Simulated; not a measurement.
A series of runs on AlAs (honeycomb monolayer).

The cell holds 2 atoms: 1 Al and 1 As. Cell: a = 4.057 Å, b = 4.057 Å, c = 24.100 Å, α = 90.0°, β = 90.0°, γ = 120.0°. Vacuum lies along c.

```
Al As
1.0
     4.05714    0.00000    0.00000
    -2.02857    3.51359    0.00000
     0.00000    0.00000   24.10000
Al As
1 1
Direct
  0.33333 0.66667 0.49095
  0.66667 0.33333 0.50905
```

The structure was relaxed with PBE. The runs that relaxed it are not among those shown.

G0W0 on PBE, 6×6×1 mesh, PAW set soft_1 files, bands and screening cutoff raised together. Program: an electronic-structure code.

```tsv
run	1000 / bands	G0W0 gap (eV)
1232 bands, 135 eV	0.8117	3.180
675 bands, 90 eV	1.481	3.178
118 bands, 27 eV	8.475	3.071
```

Fit the values against 1000 / bands by a straight line and predict the withheld run, 318 bands, 54 eV (1000 / bands = 3.145). How good is the prediction?

Least squares: the means are x = 3.589 and y = 3.143 eV; Σ(x − x̄)(y − ȳ) = -0.5289 and Σ(x − x̄)² = 36.02, so the slope is -0.01468.

G0W0: 3.196 −0.01468 x eV, with an r.m.s. residual of 0.003 eV. It predicts 3.150 eV; the run gave 3.143 eV, a miss of −0.007 eV, 6 % of the range of the series. The prediction is good.

With all rows in place the slope between neighbours lies between -0.02108 and -0.002692, so the series is no line and its intercept is not to be trusted; the two rows nearest to it give 3.182 eV.

Limits: not at the basis limit; coarse mesh for a sheet; no spin-orbit coupling.

Wall times in the study that this comes from, which may hold more runs than are used here (G0W0, PBE, AlAs, 2 atoms, k-mesh 6×6×1, cutoff 420 eV, contour deformation), all on 8 threads of Arm Neoverse V1, shared host:

| empty bands | screening cutoff | wall time |
| --- | --- | --- |
| 666 | 90 eV | 4.6 min |
| 109 | 27 eV | 11 s |
| 309 | 54 eV | 55 s |
| 1223 | 135 eV | 23 min |

[Paths, hosts, dates, memory and timing lines, banners, echoed tables and standing remarks are left out of the program output.]

[Logs are printed without paths, hosts, clocks, repeated set-up lines and the standing remarks that a program may print on its own settings, such as how far it seeks lower states.]

[Runs of the session that timed out or met a known fault of the program may be left out.]

[Cells called generated may have been cut or substituted from an entry of the Crystallography Open Database or the Materials Project.]

[Hosts, paths, dates, database ids (printed as entryN), source tags and the programs' standing remarks are cut or masked in the printed files.]
